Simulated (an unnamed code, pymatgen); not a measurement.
## From a powder pattern to the unit cell

The list is the powder pattern of one crystalline phase, taken with Cr Kα (mean) X-rays, λ = 2.291 Å. Its formula is Mg3ZnP.

Simulated with pymatgen: kinematic powder X-ray diffraction, neutral independent atoms without anomalous dispersion, Lorentz-polarisation factor of an unpolarised beam without monochromator; isotropic B of 1.1 Å² (Zn), 1.29 Å² (P) and 1.58 Å² (Mg). Listed are lines of intensity 1 or more between 10° and 150°.

```tsv
2θ (°)	I
27.088	86.0
38.683	100.0
47.862	7.8
55.859	91.3
63.158	35.9
70.011	34.0
82.966	56.1
89.269	17.5
95.563	16.2
101.925	2.5
108.441	25.1
115.215	10.9
122.392	31.5
139.034	25.1
149.858	37.1
```

Q: What are the crystal system, the lattice parameters and the possible space groups?

Take 1/d² = (2 sin θ/λ)² for each line. The values are whole multiples N of one number, 0.041798 Å⁻², so the metric is cubic with N = h² + k² + l².

```
 2θ (°)  1/d² (Å⁻²)   N       hkl  a = d√N (Å)
 27.088     0.04180   1       100       4.8913
 38.683     0.08360   2       110       4.8913
 47.862     0.12540   3       111       4.8912
 55.859     0.16719   4       200       4.8913
 63.158     0.20899   5       210       4.8912
 70.011     0.25079   6       211       4.8913
 82.966     0.33439   8       220       4.8913
 89.269     0.37619   9  221, 300       4.8912
 95.563     0.41799  10       310       4.8912
101.925     0.45978  11       311       4.8912
108.441     0.50158  12       222       4.8912
115.215     0.54338  13       320       4.8912
122.392     0.58518  14       321       4.8912
139.034     0.66878  16       400       4.8912
149.858     0.71057  17  322, 410       4.8913
```

Cell: a = 4.8912 Å; volume 117.0 Å³.

In the true structure no condition holds for general hkl: the lattice is primitive. The space group sets no further condition on zones or rows. Absences alone leave P23, Pm-3, P432, P-43m and Pm-3m; intensities must choose among them.

In the model, 1 formula unit of Mg3ZnP fills the cell, 23.4 Å³ a site, density 2.40 g/cm³.

The structure behind the pattern is Mg3ZnP in Pm-3m (no. 221):

| site | atom | x | y | z |
| --- | --- | --- | --- | --- |
| 1b | Zn | 1/2 | 1/2 | 1/2 |
| 1a | P | 0 | 0 | 0 |
| 3c | Mg | 1/2 | 1/2 | 0 |

A made-up structure: cell and coordinates come from a PBE relaxation of a made-up starting structure.

Measured cost of the runs behind these results (Mg3ZnP), all on 4 threads of Arm Neoverse V1, shared host:

| program | run | level | atoms | k-mesh | cutoff | wall time |
| --- | --- | --- | --- | --- | --- | --- |
| pymatgen | X-ray powder pattern | – | – | – | – | 1.5 s |
| unnamed code | cell relaxation | PBE | 5 | 6×6×6 | 420 eV | 8.5 s |

[Logs are printed without paths, hosts, clocks, repeated set-up lines and the standing remarks that a program may print on its own settings, such as how far it seeks lower states.]

[A formula made up here can match a known compound.]
